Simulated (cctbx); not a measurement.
# Diagnosing a refinement

Cell a = 8.2260 Å, b = 8.2260 Å, c = 4.1540 Å, α = 90.00°, β = 90.00°, γ = 120.00°; space group P-62m (no. 189). The compound is Er6VTe2.

Simulated single-crystal data (cctbx): Cu Kα, λ = 1.54184 Å, to d = 0.8 Å, 50 % of the full sphere, strongest reflection 40000 counts, noise from counting, a 6 % proportional error and a noise floor of 4 counts (s.d.); no absorption.

An anisotropic refinement with weights 1/σ² prints:

```text
Rint 0.041, 219 unique reflections to 0.80 A
cycle     R1     wR2    GooF  max shift (A)
   1  0.0580  0.1765   5.282   0.00080
   2  0.0577  0.1728   5.173   0.00000
final R1 0.0577 wR2 0.1728 GooF 5.173  parameters 12  data/parameter 18.2
atom        x        y        z      Ueq    occ   su(xyz)  su(Uiso or U11)
Er1    0.76160  0.76160  0.00000   0.0083  1.000  0.00037  0.0013
Er2    0.38597  0.38597  0.50000   0.0082  1.000  0.00034  0.0012
Te1    0.33333  0.66667  0.00000   0.0082  1.000  0.00000  0.0013
V1     0.00000  0.00000  0.50000   0.0094  1.000  0.00000  0.0045
Flack x: 0.94(2)
Hooft y: 1.052(15)  Bijvoet pairs: 89
difference map: max 5.18 min -1.16 rms 0.36
Q1    0.3333  0.6667  0.0000    2    5.18  0.00 A from Te1
Q2    0.0000  0.6184  0.5000    3    3.59  0.04 A from Er2
Q3    0.0000  0.0000  0.5000    1    3.14  0.00 A from V1
Q4    0.0000  0.2384  0.0000    3    2.48  0.00 A from Er1
Q5    0.0000  0.6330  0.0000    3    1.14  2.08 A from Er2
Q6    0.3333  0.6667  0.5000    2    1.02  2.08 A from Te1
```

Q: Accept it or mend it, and why?

Mend it. The fault: the structure inverted. Against the right model at the same level, R1 goes from 0.0145 to 0.0577 and GooF from 0.97 to 5.17 and the top difference peak, 5.2 e/Å³, lies on Te1. Only the Bijvoet differences see the inversion, so R1 moves little while x goes to 1 − x. Flack x = 0.94 with s.u. 0.02: x is near 1: the model is inverted.

The compound is Er6VTe2. The right model at the same level gives:

```text
Rint 0.041, 219 unique reflections to 0.80 A
cycle     R1     wR2    GooF  max shift (A)
   1  0.0185  0.0508   1.519   0.00104
   2  0.0145  0.0323   0.967   0.00000
final R1 0.0145 wR2 0.0323 GooF 0.967  parameters 12  data/parameter 18.2
atom        x        y        z      Ueq    occ   su(xyz)  su(Uiso or U11)
Er1    0.23820  0.23820  0.00000   0.0083  1.000  0.00007  0.0002
Er2    0.61411  0.61411  0.50000   0.0078  1.000  0.00006  0.0002
Te1    0.66667  0.33333  0.00000   0.0081  1.000  0.00000  0.0002
V1     0.00000  0.00000  0.50000   0.0082  1.000  0.00000  0.0008
Flack x: 0.001(10)
Hooft y: -0.017(14)  Bijvoet pairs: 89
difference map: max 0.82 min -0.66 rms 0.20
Q1    0.0000  0.3596  0.0000    3    0.82  2.09 A from Er2
Q2    0.0000  0.0000  0.5000    1    0.63  0.00 A from V1
Q3    0.0000  0.7937  0.5000    3    0.52  1.70 A from V1
Q4    0.0642  0.8691  0.0000    6    0.50  0.77 A from Er1
Q5    0.0581  0.9007  0.1272   12    0.49  1.13 A from Er1
Q6    0.1638  0.4731  0.5000    6    0.47  1.17 A from Er2
```

Isotropic U is held between 0.0001 and 1 Å² by the program, and listed peak heights are interpolated, so they can pass the grid's maximum.

The model is made up (kin elements in a known structure type, no relaxation), so it says nothing on whether the phase exists.

Measured cost of the runs behind these results (cctbx, Er6VTe2), all on 1 thread of Arm Neoverse V2, shared host:

| run | wall time |
| --- | --- |
| refinement | 0.33 s |
| refinement (altered settings) | 0.35 s |

[Middle refinement cycles are left out of these outputs.]

[Logs are printed without paths, hosts, clocks, repeated set-up lines and the standing remarks that a program may print on its own settings, such as how far it seeks lower states.]
